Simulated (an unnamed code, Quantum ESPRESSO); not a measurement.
# Band offsets of the CuI/InP(110) superlattice, 5 + 5 layers, a = 5.9 Å, part 2 of 8

Wanted: the band alignment of the CuI/InP(110) superlattice, 5 + 5 layers, a = 5.9 Å.

Quantum ESPRESSO 7.5; plane-wave DFT, LDA, GBRV ultrasoft pseudopotentials; cross-check by the unnamed code with PAW datasets.

So far: The structure; The superlattice in the unnamed code, atoms held.

### Step 3. Self-consistent run of bulk CuI

Each bulk is run alone at the common lattice constant, to place its band edges against its own mean potential.

Level of this step: plane-wave DFT, LDA, GBRV ultrasoft pseudopotentials (Quantum ESPRESSO 7.5).

System of this step: CuI, zinc blende at a = 5.9 Å. Symmetry: F-43m, No. 216, cubic system. Conventional cell: a = 5.900 Å, b = 5.900 Å, c = 5.900 Å, α = 90.00°, β = 90.00°, γ = 90.00°. Nearest to Cu lie 4 I at 2.55 Å. Nearest to I lie 4 Cu at 2.55 Å. Farther neighbours and most contacts between anions are not listed.

a.in reads:

```
&control
  prefix = 'a'
  outdir = './out'
  pseudo_dir = './pseudo'
  calculation = 'scf'
  tprnfor = .true.
/
&system
  ibrav = 0
  nat = 4
  ntyp = 2
  ecutwfc = 40
  ecutrho = 200
  occupations = 'smearing'
  smearing = 'fd'
  degauss = 0.002
/
&electrons
  conv_thr = 1e-07
  mixing_beta = 0.5
  electron_maxstep = 120
/
ATOMIC_SPECIES
  Cu  63.5460  cu_lda_v1.2.uspp.F.UPF
  I   126.9045  i_lda_v1.uspp.F.UPF
CELL_PARAMETERS angstrom
  5.90000000000000 0.00000000000000 0.00000000000000
  0.00000000000000 4.17193000900063 0.00000000000000
  0.00000000000000 0.00000000000000 4.17193000900063
ATOMIC_POSITIONS crystal
  Cu  0.000000000000 0.000000000000 0.000000000000
  I   0.250000000000 0.500000000000 0.000000000000
  Cu  0.500000000000 0.500000000000 0.500000000000
  I   0.750000000000 0.000000000000 0.500000000000
K_POINTS automatic
  6 8 8 0 0 0
```

Started as:

```sh
$ OMP_NUM_THREADS=1 mpirun -n 4 pw.x -nk 4 -in a.in > a.out
```

Log:

```text
Program PWSCF v.7.5 starts
[citation notice left out]

     Parallel version (MPI & OpenMP), running on       4 processor cores
     Number of MPI processes:                 4
     Threads/MPI process:                     1

     MPI processes distributed on     1 nodes
[...]
Current dimensions of program PWSCF are:
     Max number of different atomic species (ntypx) = 10
     Max number of k-points (npk) =  40000
     Max angular momentum in pseudopotentials (lmaxx) =  4
     Found identity + ( -0.5000 -0.5000 -0.5000) symmetry
     This is a supercell, fractional translations are disabled
     Message from routine setup:
     using ibrav=0 with symmetry is DISCOURAGED, use correct ibrav instead

     K-points division:     npool     =       4
     Subspace diagonalization in iterative solution of the eigenvalue problem:
     a serial algorithm will be used

     G-vector sticks info
     --------------------
     sticks:   dense  smooth     PW     G-vecs:    dense   smooth      PW
     Sum        1401    1119    337                33119    23613    3953

     Using Slab Decomposition

     bravais-lattice index     =            0
     lattice parameter (alat)  =      11.1494  a.u.
     unit-cell volume          =     692.9831 (a.u.)^3
     number of atoms/cell      =            4
     number of atomic types    =            2
     number of electrons       =        52.00
     number of Kohn-Sham states=           31
     kinetic-energy cutoff     =      40.0000  Ry
     charge density cutoff     =     200.0000  Ry
     scf convergence threshold =      1.0E-07
     mixing beta               =       0.5000
     number of iterations used =            8  plain     mixing
     Exchange-correlation= SLA  PZ   NOGX NOGC
                           (   1   1   0   0   0   0   0)

     celldm(1)=  11.149384  celldm(2)=   0.000000  celldm(3)=   0.000000
     celldm(4)=   0.000000  celldm(5)=   0.000000  celldm(6)=   0.000000

     crystal axes: (cart. coord. in units of alat)
               a(1) = (   1.000000   0.000000   0.000000 )
               a(2) = (   0.000000   0.707107   0.000000 )
               a(3) = (   0.000000   0.000000   0.707107 )

     reciprocal axes: (cart. coord. in units 2 pi/alat)
               b(1) = (  1.000000  0.000000  0.000000 )
               b(2) = (  0.000000  1.414214  0.000000 )
               b(3) = (  0.000000  0.000000  1.414214 )

     PseudoPot. # 1 for Cu read from file:
     ./pseudo/cu_lda_v1.2.uspp.F.UPF
     Pseudo is Ultrasoft + core correction, Zval = 19.0
     Generated by new atomic code, or converted to UPF format
     Using radial grid of  867 points,  6 beta functions with:
                l(1) =   0
                l(2) =   0
                l(3) =   1
                l(4) =   1
                l(5) =   2
                l(6) =   2
     Q(r) pseudized with  8 coefficients,  rinner =    1.150   1.150   1.150
                                                       1.150   1.150

     PseudoPot. # 2 for I  read from file:
     ./pseudo/i_lda_v1.uspp.F.UPF
     Pseudo is Ultrasoft + core correction, Zval =  7.0
     Generated by new atomic code, or converted to UPF format
     Using radial grid of  893 points,  6 beta functions with:
                l(1) =   0
                l(2) =   0
                l(3) =   1
                l(4) =   1
                l(5) =   2
                l(6) =   2
     Q(r) pseudized with  8 coefficients,  rinner =    1.500   1.500   1.500
                                                       1.500   1.500

     atomic species   valence    mass     pseudopotential
     Cu               19.00    63.54600     Cu( 1.00)
     I                 7.00   126.90450     I ( 1.00)

      8 Sym. Ops. (no inversion) found

   Cartesian axes

     site n.     atom                  positions (alat units)
         1        Cu     tau(   1) = (   0.0000000   0.0000000   0.0000000  )
         2        I      tau(   2) = (   0.2500000   0.3535534   0.0000000  )
         3        Cu     tau(   3) = (   0.5000000   0.3535534   0.3535534  )
         4        I      tau(   4) = (   0.7500000   0.0000000   0.3535534  )

     number of k points=    60  Fermi-Dirac smearing, width (Ry)=  0.0020
                       cart. coord. in units 2pi/alat
        k(    1) = (   0.0000000   0.0000000   0.0000000), wk =   0.0052083
        k(    2) = (   0.0000000   0.0000000   0.1767767), wk =   0.0208333
        k(    3) = (   0.0000000   0.0000000   0.3535534), wk =   0.0208333
        k(    4) = (   0.0000000   0.0000000   0.5303301), wk =   0.0208333
        k(    5) = (   0.0000000   0.0000000  -0.7071068), wk =   0.0104167
        k(    6) = (   0.0000000   0.1767767   0.1767767), wk =   0.0208333
        k(    7) = (   0.0000000   0.1767767   0.3535534), wk =   0.0416667
        k(    8) = (   0.0000000   0.1767767   0.5303301), wk =   0.0416667
        k(    9) = (   0.0000000   0.1767767  -0.7071068), wk =   0.0208333
        k(   10) = (   0.0000000   0.3535534   0.3535534), wk =   0.0208333
[...]
k(   60) = (  -0.5000000  -0.7071068  -0.7071068), wk =   0.0052083

     Dense  grid:    33119 G-vectors     FFT dimensions: (  54,  36,  36)

     Smooth grid:    23613 G-vectors     FFT dimensions: (  45,  32,  32)

     Check: negative core charge=   -0.000003

     Initial potential from superposition of free atoms

     starting charge      49.9998, renormalised to      52.0000
     Starting wfcs are   34 randomized atomic wfcs

     Self-consistent Calculation

     iteration #  1     ecut=    40.00 Ry     beta= 0.50
     Davidson diagonalization with overlap
     ethr =  1.00E-02,  avg # of iterations =  4.0

     total energy              =    -935.01087665 Ry
     estimated scf accuracy    <       2.83583077 Ry

     iteration #  2     ecut=    40.00 Ry     beta= 0.50
[...]
total energy              =    -936.02093189 Ry
     estimated scf accuracy    <       4.72681752 Ry

     iteration #  3     ecut=    40.00 Ry     beta= 0.50
[...]
total energy              =    -936.34414718 Ry
     estimated scf accuracy    <       0.42579504 Ry

     iteration #  4     ecut=    40.00 Ry     beta= 0.50
[...]
total energy              =    -936.44162414 Ry
     estimated scf accuracy    <       0.26043760 Ry

     iteration #  5     ecut=    40.00 Ry     beta= 0.50
[...]
total energy              =    -936.52416953 Ry
     estimated scf accuracy    <       0.04865605 Ry

     iteration #  6     ecut=    40.00 Ry     beta= 0.50
[...]
total energy              =    -936.51791903 Ry
     estimated scf accuracy    <       0.05691063 Ry

     iteration #  7     ecut=    40.00 Ry     beta= 0.50
[...]
total energy              =    -936.51613908 Ry
     estimated scf accuracy    <       0.02657652 Ry

     iteration #  8     ecut=    40.00 Ry     beta= 0.50
[...]
total energy              =    -936.51424835 Ry
     estimated scf accuracy    <       0.01184113 Ry

     iteration #  9     ecut=    40.00 Ry     beta= 0.50
[...]
total energy              =    -936.51449630 Ry
     estimated scf accuracy    <       0.00204276 Ry

     iteration # 10     ecut=    40.00 Ry     beta= 0.50
[...]
total energy              =    -936.51497856 Ry
     estimated scf accuracy    <       0.00001411 Ry

     iteration # 11     ecut=    40.00 Ry     beta= 0.50
[...]
total energy              =    -936.51500424 Ry
     estimated scf accuracy    <       0.00001326 Ry

     iteration # 12     ecut=    40.00 Ry     beta= 0.50
[...]
total energy              =    -936.51498646 Ry
     estimated scf accuracy    <       0.00009359 Ry

     iteration # 13     ecut=    40.00 Ry     beta= 0.50
[...]
total energy              =    -936.51498929 Ry
     estimated scf accuracy    <       0.00000792 Ry

     iteration # 14     ecut=    40.00 Ry     beta= 0.50
[...]
total energy              =    -936.51499079 Ry
     estimated scf accuracy    <       0.00002747 Ry

     iteration # 15     ecut=    40.00 Ry     beta= 0.50
[...]
total energy              =    -936.51499181 Ry
     estimated scf accuracy    <       0.00000395 Ry

     iteration # 16     ecut=    40.00 Ry     beta= 0.50
[...]
total energy              =    -936.51499206 Ry
     estimated scf accuracy    <       0.00000045 Ry

     iteration # 17     ecut=    40.00 Ry     beta= 0.50
[...]
total energy              =    -936.51499232 Ry
     estimated scf accuracy    <       0.00000034 Ry

     iteration # 18     ecut=    40.00 Ry     beta= 0.50
[...]
total energy              =    -936.51499227 Ry
     estimated scf accuracy    <       0.00000018 Ry

     iteration # 19     ecut=    40.00 Ry     beta= 0.50
[...]
End of self-consistent calculation

          k = 0.0000 0.0000 0.0000 (  2935 PWs)   bands (ev):

  -103.7465-103.7465 -61.6213 -61.6211 -61.6211 -61.6210 -61.6210 -61.6209
    -7.2673  -6.3557   1.1576   3.1722   3.1722   3.2070   3.2070   3.2070
     4.9295   4.9792   4.9793   5.0511   5.0779   5.4051   5.4051   7.2547
     7.2547   7.2547   8.4043   9.6931  10.0271  12.0179  12.0179

          k = 0.0000 0.0000 0.1768 (  2936 PWs)   bands (ev):

  -103.7465-103.7465 -61.6213 -61.6211 -61.6211 -61.6210 -61.6210 -61.6210
    -7.2083  -6.3557   1.2542   2.9219   3.0143   3.1858   3.1995   3.2201
     4.8911   4.9669   4.9803   5.0367   5.0527   5.4137   5.4910   6.7127
     7.0389   7.2064   9.0275   9.9028  10.5451  11.8416  12.1223

          k = 0.0000 0.0000 0.3536 (  2944 PWs)   bands (ev):

  -103.7465-103.7465 -61.6213 -61.6211 -61.6211 -61.6211 -61.6210 -61.6210
    -7.0458  -6.3727   1.5086   2.4250   2.5391   3.1456   3.2200   3.2506
     4.8215   4.9405   4.9880   5.0060   5.1398   5.3834   5.7162   6.0738
     6.4927   7.0508   9.8529  10.1752  11.7923  11.9451  12.4177

          k = 0.0000 0.0000 0.5303 (  2980 PWs)   bands (ev):

  -103.7465-103.7465 -61.6213 -61.6212 -61.6211 -61.6211 -61.6211 -61.6210
    -6.8226  -6.4462   1.6912   2.0334   2.2635   2.9672   3.2581   3.2772
     4.8602   4.9227   4.9611   5.0061   5.3063   5.3252   5.6121   5.9128
     6.0414   6.7785  10.4864  10.5296  12.2009  12.6782  12.7590

          k = 0.0000 0.0000-0.7071 (  2956 PWs)   bands (ev):

  -103.7465-103.7465 -61.6213 -61.6212 -61.6211 -61.6211 -61.6210 -61.6210
    -6.6028  -6.6028   1.7332   1.7332   2.6204   2.6204   3.2811   3.2811
     4.9298   4.9298   4.9776   4.9776   5.3330   5.3330   5.5395   5.5395
     6.4190   6.4190  10.7577  10.7577  12.4743  12.4744  13.1152

          k = 0.0000 0.1768 0.1768 (  2949 PWs)   bands (ev):

  -103.7465-103.7465 -61.6213 -61.6211 -61.6211 -61.6210 -61.6210 -61.6210
    -7.1507  -6.3531   1.3480   2.7860   2.8688   3.1198   3.1982   3.1983
     4.9139   4.9413   4.9528   4.9936   5.0735   5.3328   5.5801   6.5761
     6.8736   6.8736   9.5424  10.4438  10.7362  11.2972  12.6614

[...]
the Fermi energy is     7.8915 ev

!    total energy              =    -936.51499228 Ry
     estimated scf accuracy    <       0.00000001 Ry
     smearing contrib. (-TS)   =      -0.00000000 Ry
     internal energy E=F+TS    =    -936.51499228 Ry

     The total energy is F=E-TS. E is the sum of the following terms:
     one-electron contribution =    -817.18036606 Ry
     hartree contribution      =     427.74993118 Ry
     xc contribution           =    -171.61836247 Ry
     ewald contribution        =    -375.46619493 Ry

     convergence has been achieved in  19 iterations

     Forces acting on atoms (cartesian axes, Ry/au):

     atom    1 type  1   force =     0.00000000    0.00000000    0.00000000
     atom    2 type  2   force =    -0.00000020    0.00000000    0.00000000
     atom    3 type  1   force =     0.00000000    0.00000000    0.00000000
     atom    4 type  2   force =     0.00000020    0.00000000    0.00000000

     Total force =     0.000000     Total SCF correction =     0.000002
     SCF correction compared to forces is large: reduce conv_thr to get better values

[...]
=------------------------------------------------------------------------------=
   JOB DONE.
=------------------------------------------------------------------------------=
```

Numbers from this step:

| Item | Value |
| --- | --- |
| free energy | -12741.9356 eV |
| Fermi energy | 7.891 eV |

The run needed 19 iterations to bring the estimated error under 1e-07 Ry.

(Part 2 of 8 ends here.)

[Logs are printed without paths, hosts, clocks, repeated set-up lines and the standing remarks that a program may print on its own settings, such as how far it seeks lower states.]

[Hosts, paths, dates, database ids (printed as entryN), source tags and the programs' standing remarks are cut or masked in the printed files.]

[Maps of the electrostatic potential energy from the unnamed code leave out the sawtooth potential of an applied field or a dipole correction, so their vacuum need not be flat; planar profiles and work functions include it.]
